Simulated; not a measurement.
# linear Y chain: period, moment and channels by functional, part 2 of 4

How many channels does the linear Y chain carry, and how sure is the answer?

DFT PBE, plane waves, PAW; relaxation of a chain's period (the session's first sound run).

So far. Step 2 (Relaxing the period, level PBE, cutoff 420 eV): The cell's length comes to 2.988 Å with no moment. That is -15 % against the start, more than a small adjustment.

## (3) The wire at its relaxed period, level PBE, cutoff 420 eV

This step: DFT PBE, plane waves, PAW; channels and complex bands of a perfect chain.

At the relaxed period the Bloch states of the perfect chain are found at each energy: those that move forward count the open channels, and those that decay describe how a disturbance dies away inside the wire itself. An energy step of 0.035 eV is under the 0.039 eV that the program asks for its thermal average at 300 K.

Contents of input.yaml:

```yaml
crystal:
  lattice:
    - [7.5, 0.0, 0.0]
    - [0.0, 7.5, 0.0]
    - [0.0, 0.0, 2.9878577559]
  atoms:
    - { symbol: "Y", position: [0.5, 0.5, 0.0] }
kpoints:
  mp_grid: { grid: [1, 1, 27] }
  band_path: { path: ["Γ", Z], npoints: 60 }
scf:
  occupations: { method: fermi_dirac, width: 0.05 }
hamiltonian:
  xc: pbe
output:
  transmission:
    e_range: [-2, 2]
    de: 0.035
    kmesh: [1, 1]
    reduced_basis: true
    leads: [[0, 0]]
  dos: { projected: true, e_range: [-6, 4] }
  write_potential: true
  write_density: true
  volumetric_format: npy
  elf: true
```

Command:

```bash
dft run input.yaml --threads 4 --pin off --max-ram 8192MiB --backend cpu --events-out ev --progress --plain --runs-dir out
```

Numbers of over 12 decimals in the logs are rounded to 6 here.

Output:

```text
[...]
Crystal: 1 atoms, lattice volume = 168.067 Å³
Basis set: ecut = 420 eV, 3289 PW (Γ)
Bands: 10, of which v1, the nominal top of the filled ones, is band 6 counted from 1 (5 counted from 0)
Symmetry: 16 space group operations
[...]
k-points: 14 of 27
[...]
SCF iter   1: F=—  HF=-3845.880458 eV  |F-HF|=—  |Δ(HF+E_count)|=         —  Δρ=5.57e-3  dr2=7.71e-2  ethr=1.77e-3  ⟨swp⟩=4.3  Hψ=813  notcnv=0
[...]
SCF iter   7: F=-3845.870409 eV  HF=-3845.870409 eV  |F-HF|=2.94e-9  |Δ(HF+E_count)|=   1.84e-7  Δρ=2.14e-6  dr2=4.46e-9  ethr=9.09e-10  ⟨swp⟩=3.3  Hψ=517  notcnv=0
SCF 1 converged in 7 iterations: F = -3845.870409 eV  dr2 = 4.46e-9
[...]
NSCF: frozen V_eff on 61 k-points
transmission: 4 of 24 steps passed
transmission: 8 of 24 steps passed
[...]
transmission: 24 of 24 steps passed
WARN: The input density's exchange-correlation potential varies sharply where the density is thin. Do not read a vacuum level from v_tot or v_xc, or from such a field of the output density. On a cell that repeats whose density bears no net charge and no dipole along the vacuum's axis use v_es (v_loc + v_h of the components); under efield.dipole_correction with no amplitude use v_es + v_field, which holds any external [...]
SCF converged after 7 iterations
Free energy (F): -3845.870409 eV
[...]
Internal energy: -3845.849143 eV  (E = F + TS)
E sigma→0 (E₀):  -3845.859776 eV
Entropy (-TS):   -0.021266 eV (-21.266 meV/atom)
Fermi energy:    -0.374761 eV
[...]
--- Band table (eV; the first three rows and the last of 14) ---
[...]
--- Transmission ---
  basis      : 497 plane waves across, 4 finite elements along
  points     : 1, standing for a mesh of 1 x 1
  filling    : by the input's occupations and mesh, since the crystals that have channels conduct as metals do. If one of these is a semiconductor, that mesh has misplaced its level
  energies   : 115 from -2.000000 to 1.990000 eV about the Fermi level, 0.035000 eV apart; the leads are filled to 0.000000 eV, and channels, transmission and decay are at -0.005000 eV
  crystal 0  : Y1, at the sites [0, 0], period 2.9879 Å: whole cells are its period
    offset         : up to 0.0000 Å between an atom of the period and one for which it stands
    filled         : 11.6 meV over the level at which it is neutral
    channels       : 4.000000e0 a spin
    conductance    : 5.5097e14 S/m² at 300 K; may be off by some 0.0 % by where its bands' edges are placed, 0.0 % from the distance to neutral
```

Elapsed: 15 s, on 4 threads of Arm Neoverse N1, shared host; peak memory 0.45 GiB.

This step gave:

| Property | Result |
| --- | --- |
| energy at zero smearing | -3845.8598 eV |
| channels at the energy nearest the Fermi level, one spin | 4 |
| conductance of the lead as this run defines it | 4.000 G₀ |
| band gap | 0 eV |

Open channels of the lead, one spin against energy, zero at the Fermi level:

| energy (eV) | open channels of the lead, one spin |
| --- | --- |
| -2.000 | 1 |
| -1.895 | 1 |
| -1.790 | 1 |
| -1.685 | 1 |
| -1.615 | 1 |
| -1.510 | 1 |
| -1.405 | 1 |
| -1.300 | 1 |
| -1.195 | 1 |
| -1.090 | 1 |
| -0.985 | 1 |
| -0.915 | 1 |
| -0.810 | 1 |
| -0.705 | 1 |
| -0.600 | 1 |
| -0.495 | 3 |
| -0.390 | 3 |
| -0.285 | 3 |
| -0.215 | 4 |
| -0.110 | 4 |
| -0.005 | 4 |
| 0.100 | 4 |
| 0.205 | 4 |
| 0.310 | 4 |
| 0.415 | 4 |
| 0.485 | 5 |
| 0.590 | 5 |
| 0.695 | 5 |
| 0.800 | 6 |
| 0.905 | 6 |
| 1.010 | 6 |
| 1.115 | 6 |
| 1.185 | 6 |
| 1.290 | 4 |
| 1.395 | 4 |
| 1.500 | 4 |
| 1.605 | 4 |
| 1.710 | 4 |
| 1.815 | 3 |
| 1.885 | 3 |

The slowest values at each energy, most degenerate partners merged, listed up to 1.5 1/Å. Table of Im kz of the slowest decaying states by energy, zero at the Fermi level:

| energy (eV) | decay 1 (Å⁻¹) | decay 2 (Å⁻¹) | decay 3 (Å⁻¹) | decay 4 (Å⁻¹) |
| --- | --- | --- | --- | --- |
| -2.000 | 0.545 | 0.570 | 0.886 | 0.955 |
| -1.790 | 0.509 | 0.528 | 0.850 | 0.921 |
| -1.615 | 0.475 | 0.492 | 0.819 | 0.891 |
| -1.405 | 0.430 | 0.446 | 0.779 | 0.853 |
| -1.195 | 0.379 | 0.398 | 0.737 | 0.813 |
| -0.985 | 0.318 | 0.345 | 0.691 | 0.771 |
| -0.810 | 0.253 | 0.297 | 0.651 | 0.733 |
| -0.600 | 0.135 | 0.229 | 0.597 | 0.684 |
| -0.390 | 0.136 | 0.537 | 0.630 | 0.861 |
| -0.215 | 0.481 | 0.580 | 0.831 | 0.960 |
| -0.005 | 0.401 | 0.513 | 0.793 | 0.930 |
| 0.205 | 0.298 | 0.433 | 0.752 | 0.898 |
| 0.415 | 0.118 | 0.331 | 0.707 | 0.866 |
| 0.590 | 0.206 | 0.666 | 0.838 | 1.07 |
| 0.800 | 0.611 | 0.803 | 1.04 | 1.15 |
| 1.010 | 0.543 | 0.766 | 1.01 | 1.12 |
| 1.185 | 0.467 | 0.734 | 0.982 | 1.10 |
| 1.395 | 0.299 | 0.693 | 0.949 | 1.08 |
| 1.605 | 0.338 | 0.649 | 0.914 | 1.05 |
| 1.815 | 0.0392 | 0.352 | 0.602 | 0.877 |

The electronic bands at the labelled points (eV, zero at the Fermi level):

| point | band 5 | band 6 | band 7 | band 8 | band 9 | band 10 |
| --- | --- | --- | --- | --- | --- | --- |
| Γ | -2.40 | -0.27 | 0.45 | 0.70 | 1.28 | 1.28 |
| halfway | -0.78 | 0.51 | 0.51 | 1.15 | 1.33 | 1.58 |
| Z | -0.52 | -0.52 | 1.75 | 2.12 | 2.17 | 2.52 |

The electronic bands as a text plot (rows in eV):

```
    2.9 |                                       ************
    2.6 |                                    ***            *****
    2.4 |                                  **
    2.2 |                                **              ********
    2.0 |                              **         **********
    1.7 |                            **     ********          ***
    1.5 |                           *  ********            ***
    1.3 |************            *********               **
    1.1 |            ****************                 ***
    0.8 |      ******************                   **
    0.6 |******  ********* ***   ****              *
    0.4 |********       ***          ****       ***
    0.2 |            ***                 **** **
   -0.1 |       *****                       ******
   -0.3 |*******                         ***      ******
   -0.5 |                             ***               *********
   -0.7 |                            *
   -0.9 |                         ***
   -1.2 |                      ***
   -1.4 |                   ***
   -1.6 |                ***
   -1.8 |              **
   -2.1 |         *****
   -2.3 |*********
         Γ                                                      Z
```

Electrostatic potential energy in the ca plane at fractional y = 0.500, with atoms of Y within 0.2 Å of it. With pseudopotentials it is smooth inside the atoms' cores, unlike the true potential.

Values in eV, 24 rows by 15 columns, each cell a mean:
```
  3   3   3   3   3   3   3   3   3   3   3   3   3   3   3
  3   3   3   3   3   3   3   3   3   3   3   3   3   3   3
  2   2   3   3   3   3   3   3   3   3   3   3   3   3   2
  2   2   2   2   2   2   3   3   3   3   2   2   2   2   2
  1   2   2   2   2   2   2   2   2   2   2   2   2   2   2
  0   0   0   1   1   2   2   2   2   2   2   1   1   0   0
 -2  -2  -1  -1   0   1   1   2   2   1   1   0  -1  -1  -2
 -7  -6  -5  -4  -2  -1   0   1   1   0  -1  -2  -4  -5  -6
-20 -18 -14 -10  -6  -3  -1   0   0  -1  -3  -6 -10 -14 -18
-45 -42 -35 -24 -13  -7  -4  -2  -2  -4  -7 -13 -24 -35 -42
-58 -57 -53 -42 -26 -12  -6  -4  -4  -6 -12 -26 -42 -53 -57
-58 -58 -58 -50 -34 -16  -7  -5  -5  -7 -16 -34 -50 -58 -58
-58 -58 -56 -46 -30 -14  -7  -4  -4  -7 -14 -30 -46 -56 -58
-52 -50 -44 -32 -18  -9  -5  -3  -3  -5  -9 -18 -32 -44 -50
-28 -26 -21 -14  -8  -4  -2  -1  -1  -2  -4  -8 -14 -21 -26
-10  -9  -8  -5  -3  -1   0   0   0   0  -1  -3  -5  -8  -9
 -4  -3  -3  -2  -1   0   1   1   1   1   0  -1  -2  -3  -3
  0   0   0   0   1   1   2   2   2   2   1   1   0   0   0
  1   1   1   1   2   2   2   2   2   2   2   2   1   1   1
  2   2   2   2   2   2   3   3   3   3   2   2   2   2   2
  2   2   2   2   3   3   3   3   3   3   3   3   2   2   2
  3   3   3   3   3   3   3   3   3   3   3   3   3   3   3
  3   3   3   3   3   3   3   3   3   3   3   3   3   3   3
  3   3   3   3   3   3   3   3   3   3   3   3   3   3   3
```
Columns run along c (3.0 Å; values clipped at the 3rd and 97th percentile), rows up along a (7.5 Å). Atoms in or near the plane, at fractional coordinates: Y at (0.00, 0.50).

Valence density in the ca plane at fractional y = 0.500, with atoms of Y within 0.2 Å of it. It is the smooth field of the valence electrons, not physical close to the nuclei.

Values in e/Å³, 24 rows by 15 columns, each cell a mean:
```
0.0 0.0 0.0 0.0 0.0 0.0 0.0 0.0 0.0 0.0 0.0 0.0 0.0 0.0 0.0
0.0 0.0 0.0 0.0 0.0 0.0 0.0 0.0 0.0 0.0 0.0 0.0 0.0 0.0 0.0
0.0 0.0 0.0 0.0 0.0 0.0 0.0 0.0 0.0 0.0 0.0 0.0 0.0 0.0 0.0
0.0 0.0 0.0 0.0 0.0 0.0 0.0 0.0 0.0 0.0 0.0 0.0 0.0 0.0 0.0
0.0 0.0 0.0 0.0 0.0 0.0 0.0 0.0 0.0 0.0 0.0 0.0 0.0 0.0 0.0
0.0 0.0 0.0 0.0 0.0 0.0 0.0 0.0 0.0 0.0 0.0 0.0 0.0 0.0 0.0
0.0 0.0 0.0 0.0 0.0 0.0 0.0 0.0 0.0 0.0 0.0 0.0 0.0 0.0 0.0
0.1 0.1 0.1 0.1 0.1 0.1 0.1 0.1 0.1 0.1 0.1 0.1 0.1 0.1 0.1
0.6 0.5 0.4 0.3 0.2 0.2 0.1 0.1 0.1 0.1 0.2 0.2 0.3 0.4 0.5
2.0 1.9 1.5 0.9 0.5 0.3 0.2 0.2 0.2 0.2 0.3 0.5 0.9 1.5 1.9
3.5 3.4 3.0 2.0 1.0 0.5 0.3 0.2 0.2 0.3 0.5 1.0 2.0 3.0 3.4
3.3 3.6 3.5 2.6 1.4 0.6 0.3 0.2 0.2 0.3 0.6 1.4 2.6 3.5 3.6
3.6 3.6 3.3 2.2 1.2 0.5 0.3 0.2 0.2 0.3 0.5 1.2 2.2 3.3 3.6
2.8 2.6 2.1 1.3 0.7 0.4 0.2 0.2 0.2 0.2 0.4 0.7 1.3 2.1 2.6
1.0 0.9 0.7 0.5 0.3 0.2 0.2 0.1 0.1 0.2 0.2 0.3 0.5 0.7 0.9
0.2 0.2 0.2 0.1 0.1 0.1 0.1 0.1 0.1 0.1 0.1 0.1 0.1 0.2 0.2
0.1 0.1 0.1 0.1 0.1 0.1 0.1 0.1 0.1 0.1 0.1 0.1 0.1 0.1 0.1
0.0 0.0 0.0 0.0 0.0 0.0 0.0 0.0 0.0 0.0 0.0 0.0 0.0 0.0 0.0
0.0 0.0 0.0 0.0 0.0 0.0 0.0 0.0 0.0 0.0 0.0 0.0 0.0 0.0 0.0
0.0 0.0 0.0 0.0 0.0 0.0 0.0 0.0 0.0 0.0 0.0 0.0 0.0 0.0 0.0
0.0 0.0 0.0 0.0 0.0 0.0 0.0 0.0 0.0 0.0 0.0 0.0 0.0 0.0 0.0
0.0 0.0 0.0 0.0 0.0 0.0 0.0 0.0 0.0 0.0 0.0 0.0 0.0 0.0 0.0
0.0 0.0 0.0 0.0 0.0 0.0 0.0 0.0 0.0 0.0 0.0 0.0 0.0 0.0 0.0
0.0 0.0 0.0 0.0 0.0 0.0 0.0 0.0 0.0 0.0 0.0 0.0 0.0 0.0 0.0
```
Columns run along c (3.0 Å), rows up along a (7.5 Å). Atoms in or near the plane, at fractional coordinates: Y at (0.00, 0.50).

ELF in the ca plane at fractional y = 0.500, with atoms of Y within 0.2 Å of it. It is the smooth field of the valence electrons, not physical close to the nuclei.

Ten even steps from '_' (0.03) to '@' (0.84), each cell a mean:
```
::....____________________....
........________________......
............::::::::..........
......::::--========--::::....
____..::--==++****++==--::..__
______::--++########++--::____
______..--++########++--..____
______..::--++####++--::..____
**++==--::::==++++==::::--==++
@@@@@@%%++--::----::--++%%@@@@
%%@@@@@@##==::::::::==##@@@@@@
==**@@@@%%==::....::==%%@@@@**
##%%@@@@%%==::::::::==%%@@@@%%
@@@@@@@@**--::----::--**@@@@@@
%%####++--::--====--::--++####
::::....::--++****++--::....::
______..::==**####**==::..____
______..--++########++--..____
____..::--++**####**++--::..__
__....::--====++++====--::....
........::::::::::::::::......
..............................
::......________________......
::::..____________________..::
```
Columns run along c (3.0 Å), rows up along a (7.5 Å). Atoms in or near the plane, at fractional coordinates: Y at (0.00, 0.50).

By hand: the program gives 5.5097 × 10^14 S/m² over the cell's cross-section of 56.25 Å² = 5.625 × 10^-19 m², so one cell conducts 3.099 × 10^-4 S. Divided by G0 = 2e²/h = 7.748 × 10^-5 S this is 4.00 G0, a resistance of 3.23 kΩ.

At the computed energy nearest the Fermi level there are 4 channels a spin, and the thermal average gives 4.00 G₀.

## (4) Relaxation of atoms and period

This step: DFT PBEsol, plane waves, PAW; relaxation of a chain's period.

The relaxation is repeated under another functional. PBEsol weakens PBE's gradient terms and usually lands between LDA and PBE.

Contents of input.yaml:

```yaml
crystal:
  lattice:
    - [7.5, 0.0, 0.0]
    - [0.0, 7.5, 0.0]
    - [0.0, 0.0, 3.534]
  atoms:
    - { symbol: "Y", position: [0.5, 0.5, 0.0], spin: 1.0 }
magnetization:
  spin_polarized: true
kpoints:
  mp_grid: { grid: [1, 1, 23] }
scf:
  occupations: { method: fermi_dirac, width: 0.05 }
hamiltonian:
  xc: pbesol
relax:
  cell: { fix: [a, b, alpha, beta, gamma] }
  max_steps: 60
```

Output:

```text
[...]
Crystal: 1 atoms, lattice volume = 198.787 Å³
Basis set: ecut = 420 eV, 3891 PW (Γ), exchange–correlation on 108×108×48 points (8 copies of the dense FFT grid, shifted against one another)
Bands: 10, of which v1, the nominal top of the filled ones, is band 6 counted from 1 (5 counted from 0)
Symmetry: 16 space group operations
[...]
-0.581143       0.000000       0.000000
        0.000000      -0.581143       0.000000
        0.000000       0.000000      -0.024685
  P = ⅓ Tr σ = -0.3957 GPa (-3.957 kbar)
--- Relaxed structure (6 steps of the walk, 6 accepted, 1 SCFs on fresh bases) ---
[...]
cell:  # Å, volume = 164.1265 Å³
    - [7.5, 0.0, 0.0]
    - [0.0, 7.5, 0.0]
    - [0.0, 0.0, 2.917804]
  atoms:
    - { symbol: Y, position: [0.5, 0.5, 0.0] }
[key lines of the parts left out:]
SCF converged after 6 iterations
Magnetization: 0.0000 μB (5.5000 up, 5.5000 down)
Free energy (F): -3792.071261 eV
Fermi energy:    -0.484707 eV
```

The job ended after 15 s (4 threads; peak memory 0.43 GiB; 52 s of CPU time).

Step by step:

| step | energy less that of the first step (eV) | largest force component (eV/Å) | pressure (GPa) | volume (Å³) |
| --- | --- | --- | --- | --- |
| 1 | 0.0000 | 0.0000 | -0.94 | 198.79 |
| 2 | -0.0577 | 0.0000 | -0.85 | 193.21 |
| 3 | -0.1290 | 0.0000 | -0.59 | 183.52 |
| 4 | -0.1727 | 0.0000 | -0.78 | 175.12 |
| 5 | -0.2198 | 0.0000 | -0.44 | 165.43 |
| 6 | -0.2205 | 0.0000 | -0.40 | 164.13 |
| 7* | -0.2204 | 0.0000 | -0.40 | 164.13 |

Relaxation steps marked * repeat the geometry before them on a plane-wave basis chosen anew for their cell, so energy and pressure can jump there.

| cell as run | before | after | change |
| --- | --- | --- | --- |
| c (Å) | 3.534 | 2.918 | -17.4 % |

Final coordinates:

```xyz
1
Lattice="7.5000 0.0000 0.0000 0.0000 7.5000 0.0000 0.0000 0.0000 2.9178" Properties=species:S:1:pos:R:3
Y     3.7500    3.7500    0.0000
```

The cell's length comes to 2.918 Å, -2.3 % against the first run, with no moment. That is -17 % against the start, more than a small adjustment.

The cell shrank by 17.4 % in its periodic edges.

## (5) The wire at its relaxed period, level PBEsol, cutoff 420 eV

This step: DFT PBEsol, plane waves, PAW; channels and complex bands of a perfect chain.

The channels are counted again under PBEsol, at the period that it gave.

Contents of input.yaml:

```yaml
crystal:
  lattice:
    - [7.5, 0.0, 0.0]
    - [0.0, 7.5, 0.0]
    - [0.0, 0.0, 2.9178036147]
  atoms:
    - { symbol: "Y", position: [0.5, 0.5, 0.0] }
kpoints:
  mp_grid: { grid: [1, 1, 28] }
  band_path: { path: ["Γ", Z], npoints: 60 }
scf:
  occupations: { method: fermi_dirac, width: 0.05 }
hamiltonian:
  xc: pbesol
output:
  transmission:
    e_range: [-2, 2]
    de: 0.035
    kmesh: [1, 1]
    reduced_basis: true
    leads: [[0, 0]]
  dos: { projected: true, e_range: [-6, 4] }
```

Output:

```text
[...]
Crystal: 1 atoms, lattice volume = 164.126 Å³
Basis set: ecut = 420 eV, 3225 PW (Γ)
Bands: 10, of which v1, the nominal top of the filled ones, is band 6 counted from 1 (5 counted from 0)
Symmetry: 16 space group operations
[...]
k-points: 15 of 28
[...]
Fermi energy:    -0.420187 eV
[...]
--- Band table (eV; the first three rows and the last of 15) ---
[...]
--- Transmission ---
  basis      : 497 plane waves across, 4 finite elements along
  points     : 1, standing for a mesh of 1 x 1
[...]
crystal 0  : Y1, at the sites [0, 0], period 2.9178 Å: whole cells are its period
[...]
filled         : 16.0 meV over the level at which it is neutral
    channels       : 4.000000e0 a spin
[...]
[key lines of the parts left out:]
SCF converged after 7 iterations
Free energy (F): -3792.070912 eV
```

Elapsed: 16 s, on 4 threads; peak memory 0.46 GiB.

At the computed energy nearest the Fermi level there are 4 channels a spin, and the thermal average gives 4.00 G₀.

## (6) Relaxation of atoms and period, cutoff 500 eV

This step: DFT r2SCAN, plane waves, PAW; relaxation of a chain's period.

The relaxation is repeated under another functional. r2SCAN also reads the kinetic-energy density; it often gives larger moments and wider gaps than PBE, at a higher cost. Against the first PBE run of this kind, the cutoff is 500 eV against 420.

Contents of input.yaml:

```yaml
crystal:
  lattice:
    - [7.5, 0.0, 0.0]
    - [0.0, 7.5, 0.0]
    - [0.0, 0.0, 3.534]
  atoms:
    - { symbol: "Y", position: [0.5, 0.5, 0.0], spin: 1.0 }
magnetization:
  spin_polarized: true
kpoints:
  mp_grid: { grid: [1, 1, 23] }
scf:
  occupations: { method: fermi_dirac, width: 0.05 }
hamiltonian:
  xc: r2scan
relax:
  cell: { fix: [a, b, alpha, beta, gamma] }
  max_steps: 60
```

Output:

```text
[...]
Crystal: 1 atoms, lattice volume = 198.787 Å³
Basis set: ecut = 500 eV, 5045 PW (Γ), exchange–correlation on 240×240×108 points (64 copies of the dense FFT grid, shifted against one another)
Bands: 10, of which v1, the nominal top of the filled ones, is band 6 counted from 1 (5 counted from 0)
Symmetry: 16 space group operations
[...]
-0.602244       0.000000       0.000000
        0.000000      -0.602244       0.000000
        0.000000       0.000000      -0.000636
  P = ⅓ Tr σ = -0.4017 GPa (-4.017 kbar)
--- Relaxed structure (5 steps of the walk, 5 accepted, 1 SCFs on fresh bases) ---
[...]
cell:  # Å, volume = 179.9228 Å³
    - [7.5, 0.0, 0.0]
    - [0.0, 7.5, 0.0]
    - [0.0, 0.0, 3.198628]
  atoms:
    - { symbol: Y, position: [0.5, 0.5, 0.0] }
[key lines of the parts left out:]
SCF converged after 10 iterations
Magnetization: 1.7992 μB (6.3996 up, 4.6004 down)
Free energy (F): -3856.812518 eV
Fermi energy:    -0.513733 eV
```

Elapsed: 39 s, on 4 threads; peak memory 0.87 GiB; 2.5 min of CPU time.

Step by step:

| step | energy less that of the first step (eV) | largest force component (eV/Å) | pressure (GPa) | volume (Å³) |
| --- | --- | --- | --- | --- |
| 1 | 0.0000 | 0.0000 | -0.89 | 198.79 |
| 2 | -0.0479 | 0.0000 | -0.84 | 193.78 |
| 3 | -0.1105 | 0.0000 | -0.55 | 184.09 |
| 4 | -0.1165 | 0.0000 | -0.37 | 179.17 |
| 5 | -0.1167 | 0.0000 | -0.40 | 179.92 |
| 6* | -0.1161 | 0.0000 | -0.40 | 179.92 |

Relaxation steps marked * repeat the geometry before them on a plane-wave basis chosen anew for their cell, so energy and pressure can jump there.

| cell as run | before | after | change |
| --- | --- | --- | --- |
| c (Å) | 3.534 | 3.199 | -9.5 % |

Final coordinates:

```cif
data_structure
_symmetry_space_group_name_H-M 'P 1'
_symmetry_Int_Tables_number 1
_cell_length_a 7.5000
_cell_length_b 7.5000
_cell_length_c 3.1986
_cell_angle_alpha 90.000
_cell_angle_beta 90.000
_cell_angle_gamma 90.000
_cell_volume 179.92
loop_
_atom_site_label
_atom_site_type_symbol
_atom_site_fract_x
_atom_site_fract_y
_atom_site_fract_z
_atom_site_occupancy
Y1 Y 0.50000 0.50000 0.00000 1
```

The cell's length comes to 3.199 Å, +7.1 % against the first run, with an absolute moment of 1.80 μB a cell.

(Part 2 of 4 ends here.)

[Logs are printed without paths, hosts, clocks, repeated set-up lines and the standing remarks that a program may print on its own settings, such as how far it seeks lower states.]

[Hosts, paths, dates, database ids (printed as entryN), source tags and the programs' standing remarks are cut or masked in the printed files.]
